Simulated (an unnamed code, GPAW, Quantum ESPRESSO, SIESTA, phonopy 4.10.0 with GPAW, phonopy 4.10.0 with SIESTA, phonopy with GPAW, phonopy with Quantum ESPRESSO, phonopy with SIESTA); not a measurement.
# MgSiSe3 (Pm-3m): frozen phonons in the unit cell, part 2 of 2

Is this structure of MgSiSe3 (Pm-3m) stable at the zone centre, and do the programs agree?

Quantum ESPRESSO 7.5; DFT LDA, plane waves, GBRV ultrasoft pseudopotentials (first level; the others are named where they enter).

So far, highest optical zone-centre mode (no LO-TO term) (cm⁻¹): step 5 (force constants by phonopy, Quantum ESPRESSO LDA (own cell)) 272.

The structure was built from a prototype and need not be the compound's stable phase.

**7. Force constants by phonopy, GPAW LDA**

Level of this step: DFT LDA, scalar-relativistic, plane waves, GPAW PAW setups (phonopy 4.10.0 with GPAW).

Contents of phonons.py:

```python
import numpy as np
import phonopy

ph = phonopy.load('phonopy_disp.yaml', produce_fc=False, is_nac=False)
f = np.load('forces.npy')
ph.forces = f - f.mean(axis=1, keepdims=True)
ph.produce_force_constants()
ph.symmetrize_force_constants()
ph.run_qpoints([[0, 0, 0]])
print('THz', np.round(ph.qpoints.frequencies[0], 3))
ph.set_irreps([0, 0, 0], degeneracy_tolerance=0.05)
ph.show_irreps()
```

Started as:

```sh
python phonons.py
```

Log:

```text
THz [-4.427 -4.427 -4.427 -3.436 -3.436 -3.436 -1.797 -1.797 -1.797 -0.
  0.     0.     8.234  8.234  8.234]

-------------------------------
  Irreducible representations
-------------------------------
q-point: [0. 0. 0.]
Point group: m-3m
Point group at q-point: m-3m

Original rotation matrices:

     1         2         3         4         5         6
 --------  --------  --------  --------  --------  --------
  1  0  0  -1  0  0   0 -1  0   0  1  0  -1  0  0   1  0  0
  0  1  0   0 -1  0   1  0  0  -1  0  0   0 -1  0   0  1  0
  0  0  1   0  0 -1   0  0  1   0  0 -1   0  0  1   0  0 -1

     7         8         9        10        11        12
 --------  --------  --------  --------  --------  --------
  0  1  0   0 -1  0   1  0  0  -1  0  0   0 -1  0   0  1  0
 -1  0  0   1  0  0   0 -1  0   0  1  0  -1  0  0   1  0  0
  0  0  1   0  0 -1   0  0 -1   0  0  1   0  0 -1   0  0  1

    13        14        15        16        17        18
 --------  --------  --------  --------  --------  --------
 -1  0  0   1  0  0   0  1  0   0 -1  0   0  0  1   0  0 -1
  0  1  0   0 -1  0   1  0  0  -1  0  0   1  0  0  -1  0  0
  0  0 -1   0  0  1   0  0 -1   0  0  1   0  1  0   0 -1  0

    19        20        21        22        23        24
 --------  --------  --------  --------  --------  --------
  0  0  1   0  0 -1   0  0  1   0  0 -1   0  0  1   0  0 -1
  0 -1  0   0  1  0  -1  0  0   1  0  0   0  1  0   0 -1  0
  1  0  0  -1  0  0   0 -1  0   0  1  0  -1  0  0   1  0  0

    25        26        27        28        29        30
 --------  --------  --------  --------  --------  --------
  0  0 -1   0  0  1   0  0 -1   0  0  1   0  0 -1   0  0  1
  1  0  0  -1  0  0   0 -1  0   0  1  0  -1  0  0   1  0  0
  0 -1  0   0  1  0  -1  0  0   1  0  0   0  1  0   0 -1  0

    31        32        33        34        35        36
 --------  --------  --------  --------  --------  --------
  0  0 -1   0  0  1   0  1  0   0 -1  0   1  0  0  -1  0  0
[...]
37        38        39        40        41        42
 --------  --------  --------  --------  --------  --------
[...]
43        44        45        46        47        48
 --------  --------  --------  --------  --------  --------
[...]
Transformation matrix:

 1.000  0.000  0.000
 0.000  1.000  0.000
 0.000  0.000  1.000

Rotation matrices after transformation matrix:

     E         i        C4        S4       C4^2       sgh
 --------  --------  --------  --------  --------  --------
[...]
C4        S4       C4^2       sgh       C2        sgd
 --------  --------  --------  --------  --------  --------
[...]
C4^2       sgh       C2        sgd       C3        S6
 --------  --------  --------  --------  --------  --------
[...]
C2        sgd       C3        S6        C4        S4
 --------  --------  --------  --------  --------  --------
[...]
C3        S6        C2        sgd       C3        S6
 --------  --------  --------  --------  --------  --------
[...]
C4        S4        C3        S6        C4        S4
 --------  --------  --------  --------  --------  --------
[...]
0  1  0   0 -1  0   0  0  1   0  0 -1   0  0  1   0  0 -1
  1  0  0  -1  0  0   1  0  0  -1  0  0   0 -1  0   0  1  0

    C3        S6        C2        sgd       C3        S6
 --------  --------  --------  --------  --------  --------
  0 -1  0   0  1  0  -1  0  0   1  0  0   0 -1  0   0  1  0
  0  0  1   0  0 -1   0  0  1   0  0 -1   0  0 -1   0  0  1
 -1  0  0   1  0  0   0  1  0   0 -1  0   1  0  0  -1  0  0

    C2        sgd       C3        S6        C4        S4
 --------  --------  --------  --------  --------  --------
 -1  0  0   1  0  0   0  1  0   0 -1  0   1  0  0  -1  0  0
  0  0 -1   0  0  1   0  0 -1   0  0  1   0  0 -1   0  0  1
  0 -1  0   0  1  0  -1  0  0   1  0  0   0  1  0   0 -1  0

Character table:

  1 (  -4.427): T1u
    ( 3,   0.0) ( 3, 180.0) ( 1,   0.0) ( 1, 180.0) ( 1, 180.0) ( 1,   0.0)
    ( 1,   0.0) ( 1, 180.0) ( 1, 180.0) ( 1,   0.0) ( 1, 180.0) ( 1,   0.0)
    ( 1, 180.0) ( 1,   0.0) ( 1, 180.0) ( 1,   0.0) ( 0,   0.0) ( 0,   0.0)
    ( 1, 180.0) ( 1,   0.0) ( 0,   0.0) ( 0,   0.0) ( 1,   0.0) ( 1, 180.0)
    ( 0,   0.0) ( 0,   0.0) ( 1, 180.0) ( 1,   0.0) ( 0,   0.0) ( 0,   0.0)
    ( 1,   0.0) ( 1, 180.0) ( 0,   0.0) ( 0,   0.0) ( 1,   0.0) ( 1, 180.0)
    ( 0,   0.0) ( 0,   0.0) ( 1, 180.0) ( 1,   0.0) ( 0,   0.0) ( 0,   0.0)
    ( 1, 180.0) ( 1,   0.0) ( 0,   0.0) ( 0,   0.0) ( 1,   0.0) ( 1, 180.0)

  4 (  -3.436): T2u
    ( 3,   0.0) ( 3, 180.0) ( 1, 180.0) ( 1,   0.0) ( 1, 180.0) ( 1,   0.0)
    ( 1, 180.0) ( 1,   0.0) ( 1, 180.0) ( 1,   0.0) ( 1,   0.0) ( 1, 180.0)
    ( 1, 180.0) ( 1,   0.0) ( 1,   0.0) ( 1, 180.0) ( 0,   0.0) ( 0,   0.0)
    ( 1,   0.0) ( 1, 180.0) ( 0,   0.0) ( 0,   0.0) ( 1, 180.0) ( 1,   0.0)
    ( 0,   0.0) ( 0,   0.0) ( 1,   0.0) ( 1, 180.0) ( 0,   0.0) ( 0,   0.0)
    ( 1, 180.0) ( 1,   0.0) ( 0,   0.0) ( 0,   0.0) ( 1, 180.0) ( 1,   0.0)
    ( 0,   0.0) ( 0,   0.0) ( 1,   0.0) ( 1, 180.0) ( 0,   0.0) ( 0,   0.0)
    ( 1,   0.0) ( 1, 180.0) ( 0,   0.0) ( 0,   0.0) ( 1, 180.0) ( 1,   0.0)

  7 (  -1.797): T1u
[...]
10 (  -0.000): T1u
[...]
13 (   8.234): T1u
    ( 3,   0.0) ( 3, 180.0) ( 1,   0.0) ( 1, 180.0) ( 1, 180.0) ( 1,   0.0)
    ( 1,   0.0) ( 1, 180.0) ( 1, 180.0) ( 1,   0.0) ( 1, 180.0) ( 1,   0.0)
    ( 1, 180.0) ( 1,   0.0) ( 1, 180.0) ( 1,   0.0) ( 0,   0.0) ( 0,   0.0)
    ( 1, 180.0) ( 1,   0.0) ( 0,   0.0) ( 0,   0.0) ( 1,   0.0) ( 1, 180.0)
    ( 0,   0.0) ( 0,   0.0) ( 1, 180.0) ( 1,   0.0) ( 0,   0.0) ( 0,   0.0)
    ( 1,   0.0) ( 1, 180.0) ( 0,   0.0) ( 0,   0.0) ( 1,   0.0) ( 1, 180.0)
    ( 0,   0.0) ( 0,   0.0) ( 1, 180.0) ( 1,   0.0) ( 0,   0.0) ( 0,   0.0)
    ( 1, 180.0) ( 1,   0.0) ( 0,   0.0) ( 0,   0.0) ( 1,   0.0) ( 1, 180.0)
```

Worked out from the results:

```
highest optical zone-centre mode (no LO-TO term) : 274.6 cm⁻¹
lowest optical zone-centre mode                  : -147.7 cm⁻¹
```

No LO-TO term; unit eigenvectors of the mass-weighted matrix. Modes at Γ, with each element's share of the kinetic energy (negative means imaginary):

```csv
mode,frequency (cm⁻¹),symmetry,Mg %,Si %,Se %
1,-147.7,T1u,75,4,21
2,-147.7,T1u,75,4,21
3,-147.7,T1u,75,4,21
4,-114.6,T2u,0,0,100
5,-114.6,T2u,0,0,100
6,-114.6,T2u,0,0,100
7,-59.9,T1u,16,42,42
8,-59.9,T1u,16,42,42
9,-59.9,T1u,16,42,42
10,0.0,T1u,8,10,82
11,0.0,T1u,8,10,82
12,0.0,T1u,8,10,82
13,274.6,T1u,0,44,56
14,274.6,T1u,0,44,56
15,274.6,T1u,0,44,56
```

The highest optical mode goes from 272.3 cm⁻¹ in the first level to 274.6 cm⁻¹ in the same cell.

**8. The two compared: Quantum ESPRESSO LDA GBRV ultrasoft 45 (own cell) and GPAW LDA 650**

Modes are matched by rank at each shared wavevector, so modes of unlike symmetry can be paired where their order differs.

Numbers from this step:

```
root-mean-square difference : 1.43 cm⁻¹
largest difference          : 2.36 cm⁻¹
```

Mode numbers are those of the first run; the acoustic modes at Γ are left out. Frequencies side by side, by row:

```
q (reciprocal lattice)  mode  Quantum ESPRESSO LDA GBRV ultrasoft 45 (own cell) (cm⁻¹)  GPAW LDA 650 (cm⁻¹)
                 0 0 0     1                                                    -146.9               -147.7
                 0 0 0     2                                                    -146.9               -147.7
                 0 0 0     3                                                    -146.9               -147.7
                 0 0 0     4                                                    -114.2               -114.6
                 0 0 0     5                                                    -114.2               -114.6
                 0 0 0     6                                                    -114.2               -114.6
                 0 0 0     7                                                    -58.56               -59.94
                 0 0 0     8                                                    -58.56               -59.94
                 0 0 0     9                                                    -58.56               -59.94
                 0 0 0    13                                                     272.3                274.6
                 0 0 0    14                                                     272.3                274.6
                 0 0 0    15                                                     272.3                274.6
```

The largest difference on the solved modes is 2.4 cm⁻¹, 0.87 % of the first level's highest frequency.

**9. Forces on displaced atoms, SIESTA LDA TZP**

Strictly confined atomic orbitals (TZP) keep the basis small; forces then carry an error of the basis and a ripple from the real-space grid.

This step: DFT LDA, numerical atomic orbitals (TZP), PseudoDojo norm-conserving pseudopotentials converted to PSML (SIESTA 5.4.2).

Contents of forces.py:

```python
import os
import numpy as np
from ase.io import read, write
from ase.units import Rydberg
from ase.calculators.siesta import Siesta
from ase.calculators.siesta.parameters import Species
from glob import glob

def calculator(label):
    return Siesta(label='siesta', directory=label, command='mpirun -n 4 siesta < PREFIX.fdf > PREFIX.out', xc='PW92', basis_set='TZP',
                  energy_shift=0.002 * Rydberg, mesh_cutoff=800 * Rydberg, spin='non-polarized', pseudo_path=os.path.abspath('pseudo'), symlink_pseudos=True,
                  species=[Species(symbol=e, basis_set='TZP', pseudopotential=e + '.psml') for e in ['Mg', 'Si', 'Se']],
                  fdf_arguments={'kgrid.MonkhorstPack': ['8 0 0 0.0', '0 8 0 0.0', '0 0 8 0.0'], 'SCF.DM.Tolerance': 1e-6, 'MaxSCFIterations': 200, 'SCF.MustConverge': True,
                                 'ElectronicTemperature': '0.1 eV', 'SCF.Mixer.Weight': 0.2, 'SCF.Mixer.History': 8, 'Diag.ParallelOverK': True,
                                 'Grid.CellSampling': ['0.5 0.5 0.0', '0.5 0.0 0.5', '0.0 0.5 0.5']})

forces = []
for name in sorted(glob('POSCAR-*')):
    atoms = read(name, format='vasp')
    atoms.calc = calculator(name.replace('POSCAR', 'disp'))
    forces.append(atoms.get_forces())
    print(name, 'energy', round(atoms.get_potential_energy(), 6), 'eV  largest force', round(float(abs(forces[-1]).max()), 5), 'eV/A', flush=True)
np.save('forces.npy', np.array(forces))
```

Contents of POSCAR:

```
Mg Si Se
 1.0000000000000000
     4.7632962000000019    0.0000000000000000    0.0000000000000000
     0.0000000000000000    4.7632962000000019    0.0000000000000000
     0.0000000000000000    0.0000000000000000    4.7632962000000019
 Mg  Si  Se 
   1   1   3
Direct
  0.0000000000000000  0.0000000000000000  0.0000000000000000
  0.5000000000000000  0.5000000000000000  0.5000000000000000
  0.5000000000000000  0.5000000000000000  0.0000000000000000
  0.5000000000000000  0.0000000000000000  0.5000000000000000
  0.0000000000000000  0.5000000000000000  0.5000000000000000
```

Contents of displace.py:

```python
import phonopy
from phonopy.interface.calculator import read_crystal_structure, write_supercells_with_displacements

cell, info = read_crystal_structure('POSCAR', interface_mode='vasp')
ph = phonopy.Phonopy(cell, supercell_matrix=[1, 1, 1], primitive_matrix='P')
ph.generate_displacements(distance=0.02)
write_supercells_with_displacements('vasp', ph.supercell, ph.supercells_with_displacements)
ph.save('phonopy_disp.yaml')
print(len(ph.supercells_with_displacements), 'displaced supercells of', len(ph.supercell), 'atoms')
```

Started as:

```sh
python displace.py
python forces.py
```

Log:

```text
POSCAR-001 energy -11619.90808 eV  largest force 0.02173 eV/A
POSCAR-002 energy -11619.906991 eV  largest force 0.1567 eV/A
POSCAR-003 energy -11619.906716 eV  largest force 0.18987 eV/A
```

Numbers from this step:

```
net force left over, by displaced cell : 0, 0, 4.00e-5 eV/Å
```

The largest force components lie between 0.022 and 0.19 eV/Å.

**10. From forces to phonons, SIESTA LDA TZP**

phonons.py is that of step 7.

Started as:

```sh
python phonons.py
```

Log:

```text
THz [-3.836 -3.836 -3.836 -3.276 -3.276 -3.276 -0.689 -0.689 -0.689 -0.
  0.     0.     9.2    9.2    9.2  ]

-------------------------------
  Irreducible representations
-------------------------------
q-point: [0. 0. 0.]
Point group: m-3m
Point group at q-point: m-3m

Original rotation matrices:

     1         2         3         4         5         6
 --------  --------  --------  --------  --------  --------
  1  0  0  -1  0  0   0 -1  0   0  1  0  -1  0  0   1  0  0
  0  1  0   0 -1  0   1  0  0  -1  0  0   0 -1  0   0  1  0
  0  0  1   0  0 -1   0  0  1   0  0 -1   0  0  1   0  0 -1

     7         8         9        10        11        12
 --------  --------  --------  --------  --------  --------
[...]
13        14        15        16        17        18
 --------  --------  --------  --------  --------  --------
[...]
37        38        39        40        41        42
[...]
43        44        45        46        47        48
[...]
Transformation matrix:

 1.000  0.000  0.000
 0.000  1.000  0.000
[...]
C2        sgd       C3        S6        C4        S4
[...]
C3        S6        C2        sgd       C3        S6
[...]
C4        S4        C3        S6        C4        S4
[...]
C3        S6        C2        sgd       C3        S6
 --------  --------  --------  --------  --------  --------
[...]
C2        sgd       C3        S6        C4        S4
 --------  --------  --------  --------  --------  --------
[...]
0  0 -1   0  0  1   0  0 -1   0  0  1   0  0 -1   0  0  1
  0 -1  0   0  1  0  -1  0  0   1  0  0   0  1  0   0 -1  0

Character table:

  1 (  -3.836): T1u
    ( 3,   0.0) ( 3, 180.0) ( 1,   0.0) ( 1, 180.0) ( 1, 180.0) ( 1,   0.0)
    ( 1,   0.0) ( 1, 180.0) ( 1, 180.0) ( 1,   0.0) ( 1, 180.0) ( 1,   0.0)
    ( 1, 180.0) ( 1,   0.0) ( 1, 180.0) ( 1,   0.0) ( 0,   0.0) ( 0,   0.0)
[...]
4 (  -3.276): T2u
[...]
7 (  -0.689): T1u
[...]
10 (  -0.000): T1u
[...]
13 (   9.200): T1u
[...]
( 0,   0.0) ( 0,   0.0) ( 1, 180.0) ( 1,   0.0) ( 0,   0.0) ( 0,   0.0)
    ( 1, 180.0) ( 1,   0.0) ( 0,   0.0) ( 0,   0.0) ( 1,   0.0) ( 1, 180.0)
```

Worked out from the results:

```yaml
highest_optical_zone_centre_mode_no_lo_to_term: 306.9 cm⁻¹
lowest_optical_zone_centre_mode: -127.9 cm⁻¹
```

No LO-TO term; unit eigenvectors of the mass-weighted matrix. The modes at Γ (shares of kinetic energy by element, %) (negative means imaginary):

```csv
mode,frequency (cm⁻¹),symmetry,Mg %,Si %,Se %
1,-127.9,T1u,74,5,22
2,-127.9,T1u,74,5,22
3,-127.9,T1u,74,5,22
4,-109.3,T2u,0,0,100
5,-109.3,T2u,0,0,100
6,-109.3,T2u,0,0,100
7,-23.0,T1u,18,40,42
8,-23.0,T1u,18,40,42
9,-23.0,T1u,18,40,42
10,0.0,T1u,8,10,82
11,0.0,T1u,8,10,82
12,0.0,T1u,8,10,82
13,306.9,T1u,0,46,54
14,306.9,T1u,0,46,54
15,306.9,T1u,0,46,54
```

Displacements in mode 2 (-127.9 cm⁻¹), the largest set to 1:
```
Mg1  0.05  0.02  1.00
Si2  0.01  0.01  0.23
Se3 -0.01  0.00  0.03
Se4 -0.01  0.00 -0.21
Se5  0.00  0.00 -0.21
```

Displacements in mode 14 (306.9 cm⁻¹), the largest set to 1:
```
Mg1  0.02  0.00  0.00
Si2 -1.00  0.00  0.00
Se3 -0.13  0.00  0.00
Se4 -0.13  0.00  0.00
Se5  0.62  0.00  0.00
```

The highest optical mode goes from 272 cm⁻¹ in the first level to 307 cm⁻¹ in the same cell.

**11. The two compared: Quantum ESPRESSO LDA GBRV ultrasoft 45 (own cell) and SIESTA LDA TZP**

Worked out from the results:

```yaml
root_mean_square_difference: 26.69 cm⁻¹
largest_difference: 35.59 cm⁻¹
```

Optical modes, paired by symmetry label. Frequencies side by side, by row:

```
q (reciprocal lattice)  mode  Quantum ESPRESSO LDA GBRV ultrasoft 45 (own cell) (cm⁻¹)  SIESTA LDA TZP (cm⁻¹)
                 0 0 0     1                                                    -146.9                 -127.9
                 0 0 0     2                                                    -146.9                 -127.9
                 0 0 0     3                                                    -146.9                 -127.9
                 0 0 0     4                                                    -114.2                 -109.3
                 0 0 0     5                                                    -114.2                 -109.3
                 0 0 0     6                                                    -114.2                 -109.3
                 0 0 0     7                                                    -58.56                 -22.97
                 0 0 0     8                                                    -58.56                 -22.97
                 0 0 0     9                                                    -58.56                 -22.97
                 0 0 0    13                                                     272.3                  306.9
                 0 0 0    14                                                     272.3                  306.9
                 0 0 0    15                                                     272.3                  306.9
```

The largest difference on the solved modes is 35.6 cm⁻¹, 13 % of the first level's highest frequency, on a mode that goes from 59i to 23i cm⁻¹.

**12. All levels side by side**

Results are set side by side.

Optical modes at the zone centre, no LO-TO term. Levels:

| level | volume (Å³/atom) | highest (cm⁻¹) | median (cm⁻¹) | lowest optical (cm⁻¹) | imaginary modes |
| --- | --- | --- | --- | --- | --- |
| Quantum ESPRESSO LDA GBRV ultrasoft 45 (own cell) | 21.61 | 272.3 | -86.4 | -146.9 | 9 |
| GPAW LDA 650 | 21.61 | 274.6 | -87.3 | -147.7 | 9 |
| SIESTA LDA TZP | 21.61 | 306.9 | -66.1 | -127.9 | 9 |

The highest mode spans 272.3 to 306.9 cm⁻¹ over the rows.

**13. Outcome**

| Item | Value |
| --- | --- |
| space group after relaxation | Pm-3m |
| highest and lowest optical mode, Quantum ESPRESSO LDA GBRV ultrasoft 45 (own cell) | 272 and -147 cm⁻¹ |
| highest and lowest optical mode, GPAW LDA 650 | 275 and -148 cm⁻¹ |
| highest and lowest optical mode, SIESTA LDA TZP | 307 and -128 cm⁻¹ |
| highest optical zone-centre mode (no LO-TO term) (first level) | 272.3 cm⁻¹ |

In words: With Quantum ESPRESSO LDA the optical modes of MgSiSe3 at the zone centre run from 147i to 272 cm⁻¹, so the structure is a saddle point at this level. In the first level's cell, GPAW LDA 650 misses Quantum ESPRESSO LDA GBRV ultrasoft 45 by 0.53 %, and SIESTA LDA TZP, the farthest, misses it by 9.8 % of its highest frequency (root mean square). GPAW LDA 650 and SIESTA LDA TZP stand 9.8 % apart by the same measure. Imaginary modes count as negative numbers here; near zero a small change of the force constants moves a frequency far, so these shares overstate differences in soft modes and another measure could rank the levels otherwise. Where modes are paired by rank, a crossing of modes can hide larger changes than these shares show. Every level has imaginary modes at the zone centre, so this structure is a saddle point. These are harmonic frequencies at zero temperature: anharmonic shifts and linewidths and thermal expansion are left out. The functional closes or nearly closes the gap here, so the crystal was run with smearing as for a metal, whatever it is in nature. The unnamed code's run uses PAW files made for PBE under another functional. The structure is a hypothetical one, built on a prototype. The electrons are smeared by 0.1 eV in the forces, which acts like an electron temperature; in a metal or semimetal, modes can move by several per cent with it and with the k mesh.

[Host names and launcher messages were left out of these logs when they were recorded.]

[Logs are printed without paths, hosts, clocks, repeated set-up lines and the standing remarks that a program may print on its own settings, such as how far it seeks lower states.]

[Hosts, paths, dates, database ids (printed as entryN), source tags and the programs' standing remarks are cut or masked in the printed files.]
